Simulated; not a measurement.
# Simulated STM of Cu(111)-(2x2)-Na surface alloy, part 3 of 4

What would an STM show on Cu(111)-(2x2)-Na surface alloy at several biases?

Plane-wave DFT, LDA, built-in PAW (the session's first sound run).

So far, work function, upper face (eV): step 2 (relaxing the slab) 3.06; step 3 (images and spectra) 3.05.

### 4. Another functional: hamiltonian.xc = "rpbe"

This step: plane-wave DFT, RPBE, built-in PAW; Tersoff-Hamann images, but for the change named below.

The geometry is kept and the functional is RPBE; other changes against the main runs: but for the change named below files.

input.yaml

```yaml
crystal:
  lattice:
    - [5.1053109602, 0.0, 0.0]
    - [2.5526554801, 4.4213289857, 0.0]
    - [0.0, 0.0, 24.0967034153]
  atoms:
    - { symbol: Cu, position: [0.0, 0.0, 0.3527453467] }
    - { symbol: Cu, position: [0.0, 0.5, 0.3527453467] }
    - { symbol: Cu, position: [0.5, 0.0, 0.3527453467] }
    - { symbol: Cu, position: [0.5, 0.5, 0.3527453467] }
    - { symbol: Cu, position: [0.1666666667, 0.1666666667, 0.4392399362] }
    - { symbol: Cu, position: [0.1666666667, 0.6666666667, 0.4392399362] }
    - { symbol: Cu, position: [0.6666666667, 0.1666666667, 0.4392399362] }
    - { symbol: Cu, position: [0.6666666667, 0.6666666667, 0.4392399362] }
    - { symbol: Cu, position: [0.3362750577, 0.3362750577, 0.521101655] }
    - { symbol: Cu, position: [0.3362750577, 0.8274498847, 0.521101655] }
    - { symbol: Cu, position: [0.8274498847, 0.3362750577, 0.521101655] }
    - { symbol: Cu, position: [0.8333333333, 0.8333333333, 0.5204167343] }
    - { symbol: Cu, position: [-5.04698e-05, -5.04698e-05, 0.6002090481] }
    - { symbol: Cu, position: [-5.04698e-05, 0.5001009395, 0.6002090481] }
    - { symbol: Cu, position: [0.5001009395, -5.04698e-05, 0.6002090481] }
    - { symbol: Na, position: [0.5, 0.5, 0.6553190272] }
kpoints:
  mp_grid: { grid: [12, 12, 1] }
hamiltonian:
  xc: rpbe
scf:
  occupations: { method: fermi_dirac, width: 0.05 }
  convergence: { dr2_threshold: 1.0e-09 }
  n_extra_bands: 31
efield:
  axis: 3
  dipole_correction: true
  ramp_position: 0.97
  ramp_width: 0.06
output:
  band_densities: [{ e_range: [-0.4, 0] }, { e_range: [0, 0.4] }]
  write_potential: true
  write_density: true
  volumetric_format: npy
```

Command:

```console
> dft run input.yaml --threads 4 --pin off --max-ram 12288MiB --backend cpu --events-out ev --progress --plain --runs-dir out
```

Numbers of over 12 decimals in the logs are rounded to 6 here.

The log of the run:

```text
[...]
Crystal: 16 atoms, lattice volume = 543.917 Å³
Basis set: ecut = 420 eV, 10659 PW (Γ)
Bands: 178, of which v1, the nominal top of the filled ones, is band 147 counted from 1 (146 counted from 0)
Symmetry: 6 space group operations
[...]
k-points: 19 of 144 (time reversal used)
[...]
SCF iter   1: F=—  HF=-100941.124863 eV  |F-HF|=—  |Δ(HF+E_count)|=         —  Δρ=6.61e-3  dr2=1.72e-1  ethr=1.77e-3  p=0.229 e·Å  D=7.61e-2 V/Å  ΔV_dip=-1.83 eV  dr2_dipole=2.00e-2  V_vac-E_F(+/−)=2.81/4.64 eV  ⟨swp⟩=6.7  Hψ=13615  notcnv=0  defer=236
[...]
SCF iter  14: F=-100941.121970 eV  HF=-100941.121970 eV  |F-HF|=5.53e-10  |Δ(HF+E_count)|=   1.43e-9  Δρ=2.41e-7  dr2=3.61e-10  ethr=1.00e-12  p=0.243 e·Å  D=8.08e-2 V/Å  ΔV_dip=-1.95 eV  dr2_dipole=1.96e-11  V_vac-E_F(+/−)=2.69/4.64 eV  ⟨swp⟩=14.6  Hψ=14229  notcnv=0
SCF 1 converged in 14 iterations: F = -100941.121970 eV  dr2 = 3.61e-10
[...]
SCF converged after 14 iterations
Free energy (F): -100941.121970 eV
[...]
Internal energy: -100941.076342 eV  (E = F + TS)
E sigma→0 (E₀):  -100941.099156 eV
Entropy (-TS):   -0.045627 eV (-2.852 meV/atom)
Fermi energy:    3.364469 eV
Dipole field:    D = 0.080771 V/Å  (p = 0.242786 e·Å, saw-weighted, corrected)
Work function:   Φ+ = 2.6887 eV   Φ− = 4.6350 eV
[...]
--- Band table (eV; the first three rows and the last of 19) ---
  k-point 0: bands = [... 143 lower, 2.9836, 3.1882, 3.1908, 3.1908, 4.1449, 4.2687, 4.2687, 4.7589, ... 27 higher]
  k-point 1: bands = [... 143 lower, 2.7557, 3.0936, 3.2067, 3.3006, 3.6832, 4.1189, 4.1737, 4.7510, ... 27 higher]
  k-point 2: bands = [... 143 lower, 2.5085, 2.8263, 3.1764, 3.2301, 3.6514, 3.9252, 4.0758, 4.4570, ... 27 higher]
  k-point 18: bands = [... 143 lower, 1.8249, 1.8987, 2.7070, 2.7799, 3.0094, 4.6632, 4.6641, 5.1946, ... 27 higher]
--- Band densities, each state counted as filled ---
  window                                       electrons  max residual (eV)  cut levels
  e_range: [-0.4, 0]                            2.666667             2.3e-6           0
  e_range: [0, 0.4]                             1.166667             1.5e-5           0
```

It took 81 s on 4 threads of Arm Neoverse V2, shared host; peak memory 3.2 GiB; 5.4 min of CPU time.

This step gave:

- energy at zero smearing: -100941.0992 eV
- work function, upper face: 2.689 eV
- work function, lower face: 4.635 eV
- dipole along the normal: 0.2428 e·Å
- decay constant at -0.4 V: 0.8391 Å⁻¹
- decay constant at +0.4 V: 0.7854 Å⁻¹
- step between the vacuum levels: -1.946 eV

Tip height over the top atom over a1 and a2. Constant current at the density 1.077e-04 e/Å^3, sample bias -0.4 V.

Values in Å, 12 rows by 16 columns, each cell a mean:
```
2.987 2.987 2.986 2.985 2.984 2.984 2.985 2.986 2.987 2.987 2.986 2.985 2.984 2.984 2.985 2.986
2.989 2.993 2.995 2.998 2.999 2.999 2.999 2.998 2.997 2.993 2.990 2.987 2.984 2.983 2.983 2.985
2.990 2.996 3.004 3.010 3.015 3.019 3.020 3.019 3.014 3.009 3.002 2.995 2.988 2.985 2.983 2.985
2.990 2.997 3.006 3.015 3.024 3.031 3.035 3.035 3.031 3.024 3.015 3.005 2.996 2.989 2.986 2.986
2.988 2.994 3.003 3.014 3.026 3.037 3.044 3.047 3.046 3.041 3.031 3.019 3.007 2.997 2.990 2.986
2.984 2.988 2.996 3.007 3.020 3.033 3.044 3.049 3.050 3.047 3.040 3.028 3.015 3.002 2.992 2.986
2.979 2.979 2.984 2.993 3.005 3.019 3.033 3.043 3.048 3.048 3.043 3.034 3.020 3.006 2.994 2.984
2.974 2.971 2.973 2.980 2.990 3.003 3.017 3.030 3.039 3.042 3.040 3.033 3.021 3.007 2.994 2.982
2.971 2.965 2.963 2.967 2.974 2.984 2.996 3.009 3.020 3.026 3.028 3.024 3.017 3.006 2.994 2.982
2.972 2.965 2.961 2.961 2.965 2.973 2.983 2.994 3.004 3.011 3.015 3.014 3.010 3.003 2.993 2.983
2.977 2.970 2.965 2.963 2.964 2.968 2.974 2.982 2.990 2.995 2.999 3.000 3.000 2.996 2.992 2.985
2.982 2.977 2.973 2.970 2.970 2.971 2.975 2.979 2.984 2.988 2.990 2.991 2.991 2.991 2.989 2.986
```
Columns: a1 from 0 to 0.944; rows upwards: a2 from 0 to 0.944.

Tip height over the top atom over a1 and a2. Constant current at the density 1.349e-04 e/Å^3, sample bias +0.4 V.

Values in Å, 12 rows by 16 columns, each cell a mean:
```
2.96 2.97 2.98 2.98 2.99 2.99 2.98 2.98 2.97 2.96 2.95 2.94 2.93 2.93 2.93 2.94
2.95 2.97 2.99 3.00 3.01 3.01 3.01 3.00 2.99 2.97 2.96 2.94 2.93 2.92 2.92 2.93
2.95 2.97 2.99 3.02 3.03 3.05 3.05 3.04 3.03 3.01 2.99 2.96 2.94 2.93 2.93 2.93
2.95 2.97 3.00 3.02 3.05 3.07 3.08 3.08 3.07 3.05 3.02 3.00 2.97 2.95 2.94 2.94
2.95 2.97 2.99 3.02 3.05 3.08 3.09 3.10 3.10 3.08 3.06 3.03 3.01 2.98 2.96 2.95
2.96 2.97 2.99 3.01 3.04 3.07 3.09 3.10 3.11 3.10 3.08 3.06 3.03 3.00 2.98 2.96
2.96 2.96 2.97 2.99 3.02 3.05 3.07 3.09 3.10 3.10 3.09 3.07 3.05 3.02 3.00 2.97
2.96 2.96 2.96 2.98 3.00 3.02 3.04 3.07 3.08 3.09 3.08 3.07 3.05 3.03 3.00 2.98
2.96 2.95 2.95 2.96 2.97 2.99 3.01 3.03 3.04 3.05 3.05 3.05 3.04 3.02 3.00 2.98
2.96 2.95 2.95 2.95 2.96 2.97 2.98 2.99 3.01 3.02 3.02 3.02 3.02 3.01 2.99 2.98
2.96 2.96 2.95 2.95 2.95 2.96 2.96 2.97 2.97 2.98 2.98 2.98 2.98 2.98 2.97 2.97
2.96 2.96 2.96 2.96 2.96 2.96 2.96 2.96 2.96 2.96 2.96 2.95 2.95 2.95 2.96 2.96
```
Columns: a1 from 0 to 0.944; rows upwards: a2 from 0 to 0.944.

The work function comes to 2.69 eV, -0.36 eV from the first level.

### 5. Another functional: hamiltonian.xc = "pbe"

This step: plane-wave DFT, PBE, built-in PAW; Tersoff-Hamann images, but for the change named below.

The geometry is kept and the functional is PBE; other changes against the main runs: but for the change named below files.

Changes to input.yaml since step 4:

```diff
@@ -25,3 +25,3 @@
 hamiltonian:
-  xc: rpbe
+  xc: pbe
 scf:
```

The log of the run:

```text
[...]
Crystal: 16 atoms, lattice volume = 543.917 Å³
Basis set: ecut = 420 eV, 10659 PW (Γ)
Bands: 178, of which v1, the nominal top of the filled ones, is band 147 counted from 1 (146 counted from 0)
Symmetry: 6 space group operations
[...]
k-points: 19 of 144 (time reversal used)
[...]
SCF iter   1: F=—  HF=-100860.341470 eV  |F-HF|=—  |Δ(HF+E_count)|=         —  Δρ=2.11e-3  dr2=7.18e-2  ethr=1.77e-3  p=0.229 e·Å  D=7.61e-2 V/Å  ΔV_dip=-1.83 eV  dr2_dipole=1.93e-2  V_vac-E_F(+/−)=2.93/4.76 eV  ⟨swp⟩=6.7  Hψ=13665  notcnv=0  defer=239
[...]
SCF iter  13: F=-100860.357041 eV  HF=-100860.357041 eV  |F-HF|=8.88e-10  |Δ(HF+E_count)|=   5.95e-9  Δρ=3.28e-7  dr2=5.06e-10  ethr=1.00e-12  p=0.249 e·Å  D=8.29e-2 V/Å  ΔV_dip=-2.00 eV  dr2_dipole=1.58e-11  V_vac-E_F(+/−)=2.81/4.81 eV  ⟨swp⟩=14.9  Hψ=14457  notcnv=0
SCF 1 converged in 13 iterations: F = -100860.357041 eV  dr2 = 5.06e-10
[...]
SCF converged after 13 iterations
Free energy (F): -100860.357041 eV
[...]
Internal energy: -100860.310976 eV  (E = F + TS)
E sigma→0 (E₀):  -100860.334009 eV
Entropy (-TS):   -0.046065 eV (-2.879 meV/atom)
Fermi energy:    3.214796 eV
Dipole field:    D = 0.082912 V/Å  (p = 0.249223 e·Å, saw-weighted, corrected)
Work function:   Φ+ = 2.8087 eV   Φ− = 4.8066 eV
[...]
--- Band table (eV; the first three rows and the last of 19) ---
  k-point 0: bands = [... 143 lower, 2.8420, 3.0456, 3.0491, 3.0491, 4.0002, 4.1207, 4.1207, 4.6094, ... 27 higher]
  k-point 1: bands = [... 143 lower, 2.6123, 2.9509, 3.0637, 3.1570, 3.5350, 3.9720, 4.0249, 4.6034, ... 27 higher]
  k-point 2: bands = [... 143 lower, 2.3588, 2.6773, 3.0307, 3.0846, 3.5085, 3.7783, 3.9265, 4.3066, ... 27 higher]
  k-point 18: bands = [... 143 lower, 1.6784, 1.7506, 2.5569, 2.6301, 2.8559, 4.5112, 4.5113, 5.0391, ... 27 higher]
--- Band densities, each state counted as filled ---
  window                                       electrons  max residual (eV)  cut levels
  e_range: [-0.4, 0]                            2.666667             1.2e-6           0
  e_range: [0, 0.4]                             1.166667             3.7e-5           0
```

Elapsed: 78 s, on 4 threads; peak memory 3.2 GiB; 5.2 min of CPU time.

This step gave:

| Item | Value |
| --- | --- |
| energy at zero smearing | -100860.3340 eV |
| work function, upper face | 2.809 eV |
| work function, lower face | 4.807 eV |
| dipole along the normal | 0.2492 e·Å |
| decay constant at -0.4 V | 0.8703 Å⁻¹ |
| decay constant at +0.4 V | 0.8182 Å⁻¹ |
| step between the vacuum levels | -1.998 eV |

Tip height over the top atom over a1 and a2. Constant current at the density 9.495e-05 e/Å^3, sample bias -0.4 V.

Values in Å, 12 rows by 16 columns, each cell a mean:
```
2.990 2.989 2.989 2.987 2.987 2.987 2.988 2.989 2.990 2.990 2.990 2.990 2.989 2.989 2.989 2.990
2.992 2.995 2.997 2.998 2.999 3.000 3.000 2.999 2.997 2.995 2.993 2.990 2.989 2.988 2.988 2.990
2.993 2.998 3.004 3.009 3.013 3.015 3.016 3.015 3.012 3.008 3.003 2.997 2.993 2.989 2.988 2.990
2.993 2.999 3.005 3.013 3.019 3.025 3.027 3.027 3.024 3.019 3.012 3.005 2.998 2.993 2.990 2.990
2.991 2.995 3.003 3.012 3.021 3.029 3.035 3.037 3.036 3.032 3.024 3.015 3.007 2.998 2.992 2.990
2.988 2.991 2.997 3.006 3.016 3.026 3.034 3.039 3.040 3.037 3.031 3.022 3.012 3.002 2.994 2.989
2.983 2.983 2.987 2.994 3.005 3.016 3.026 3.033 3.038 3.038 3.034 3.027 3.017 3.006 2.995 2.987
2.978 2.976 2.977 2.983 2.992 3.003 3.014 3.024 3.031 3.033 3.031 3.026 3.017 3.006 2.995 2.985
2.975 2.970 2.969 2.972 2.978 2.987 2.998 3.008 3.016 3.021 3.022 3.020 3.014 3.005 2.995 2.985
2.977 2.970 2.967 2.967 2.971 2.978 2.986 2.995 3.004 3.010 3.012 3.012 3.009 3.003 2.995 2.986
2.981 2.975 2.970 2.968 2.969 2.973 2.978 2.985 2.992 2.997 3.000 3.001 3.001 2.998 2.994 2.988
2.986 2.981 2.977 2.975 2.974 2.976 2.979 2.984 2.988 2.991 2.993 2.994 2.994 2.993 2.992 2.989
```
Columns: a1 from 0 to 0.944; rows upwards: a2 from 0 to 0.944.

Tip height over the top atom over a1 and a2. Constant current at the density 1.178e-04 e/Å^3, sample bias +0.4 V.

Ten even steps from '0' (2.93 Å) to '9' (3.09 Å):
```
122333332211000001
123344443321000000
123445554432100000
123456666543210000
123466777664321000
123567888876532100
123467899987643211
123467899998764321
223456899999865432
222346789999876432
222345678999876543
222234567888876543
221223456677766543
221122344566665443
221112233444544433
221111222333333332
222222222222222222
222222222211111111
```
Columns: a1 from 0 to 0.944; rows upwards: a2 from 0 to 0.944.

The work function comes to 2.81 eV, -0.24 eV from the first level.

### 6. Varying the input

This step: plane-wave DFT, LDA, built-in PAW; Tersoff-Hamann images.

A run with a changed input: it repeats the earlier run that gave the images with kpoints.mp_grid.grid from [12, 12, 1] to [4, 4, 1]; its output block differs too.

Changes to input.yaml since step 5:

```diff
@@ -23,5 +23,5 @@
 kpoints:
-  mp_grid: { grid: [12, 12, 1] }
+  mp_grid: { grid: [4, 4, 1] }
 hamiltonian:
-  xc: pbe
+  xc: lda
 scf:
```

The log of the run:

```text
[...]
Crystal: 16 atoms, lattice volume = 543.917 Å³
Basis set: ecut = 420 eV, 10659 PW (Γ)
Bands: 178, of which v1, the nominal top of the filled ones, is band 147 counted from 1 (146 counted from 0)
Symmetry: 6 space group operations
[...]
k-points: 4 of 16 (time reversal used)
[...]
SCF iter   1: F=—  HF=-99797.316651 eV  |F-HF|=—  |Δ(HF+E_count)|=         —  Δρ=1.29e-2  dr2=4.82e-1  ethr=1.77e-3  p=0.229 e·Å  D=7.61e-2 V/Å  ΔV_dip=-1.83 eV  dr2_dipole=1.20e-2  V_vac-E_F(+/−)=3.27/5.10 eV  ⟨swp⟩=6.5  Hψ=2843  notcnv=0  defer=55
[...]
SCF iter  15: F=-99797.203119 eV  HF=-99797.203119 eV  |F-HF|=2.18e-9  |Δ(HF+E_count)|=   6.46e-9  Δρ=2.13e-7  dr2=2.67e-10  ethr=1.00e-12  p=0.263 e·Å  D=8.76e-2 V/Å  ΔV_dip=-2.11 eV  dr2_dipole=2.39e-11  V_vac-E_F(+/−)=3.05/5.16 eV  ⟨swp⟩=13.8  Hψ=2848  notcnv=0
SCF 1 converged in 15 iterations: F = -99797.203119 eV  dr2 = 2.67e-10
[...]
SCF converged after 15 iterations
Free energy (F): -99797.203119 eV
[...]
Internal energy: -99797.138397 eV  (E = F + TS)
E sigma→0 (E₀):  -99797.170758 eV
Entropy (-TS):   -0.064722 eV (-4.045 meV/atom)
Fermi energy:    2.871589 eV
Dipole field:    D = 0.087600 V/Å  (p = 0.263314 e·Å, saw-weighted, corrected)
Work function:   Φ+ = 3.0495 eV   Φ− = 5.1603 eV
[...]
--- Band table (eV) ---
  k-point 0: bands = [... 143 lower, 2.5252, 2.7193, 2.7292, 2.7292, 3.6716, 3.7943, 3.7943, 4.2547, ... 27 higher]
  k-point 1: bands = [... 143 lower, 1.6634, 2.3367, 2.6716, 2.7743, 3.1195, 3.5323, 3.5505, 3.6968, ... 27 higher]
  k-point 2: bands = [... 143 lower, 1.8274, 1.8757, 2.7419, 2.7975, 3.3556, 3.5366, 3.5489, 3.9192, ... 27 higher]
  k-point 3: bands = [... 143 lower, 1.5218, 1.6203, 1.7437, 2.6921, 2.9102, 3.3412, 4.8367, 4.9257, ... 27 higher]
--- Band densities, each state counted as filled ---
  window                                       electrons  max residual (eV)  cut levels
  e_range: [-0.4, 0]                            3.500000             2.3e-6           0
  e_range: [0, 0.4]                             1.500000             8.3e-6           0
```

Wall time 19 s (4 threads); peak memory 1.7 GiB; 57 s of CPU time.

```csv
quantity,this run,earlier run,difference
dipole along the normal (e·Å),0.2633,0.2644,-0.0011
decay constant at -0.4 V (Å⁻¹),0.8809,0.9171,-0.036
"corrugation at -0.4 V, setpoint from 3 Å (Å)",0.07128,0.06959,0.0017
decay constant at +0.4 V (Å⁻¹),1.147,0.8677,0.28
"corrugation at +0.4 V, setpoint from 3 Å (Å)",0.5506,0.1508,0.40
```

What moves beyond 0.01 in its unit (for the dipole 0.5 % and 5e-5 e·Å, for corrugations under 0.1 Å a tenth of their size): corrugation at +0.4 V, setpoint from 3 Å (+0.4 Å), decay constant at +0.4 V (+0.279 Å⁻¹) and decay constant at -0.4 V (-0.0362 Å⁻¹).

The change shows in the results, which are not taken further.

(Part 3 of 4 ends here.)

[Logs are printed without paths, hosts, clocks, repeated set-up lines and the standing remarks that a program may print on its own settings, such as how far it seeks lower states.]

[Hosts, paths, dates, database ids (printed as entryN), source tags and the programs' standing remarks are cut or masked in the printed files.]
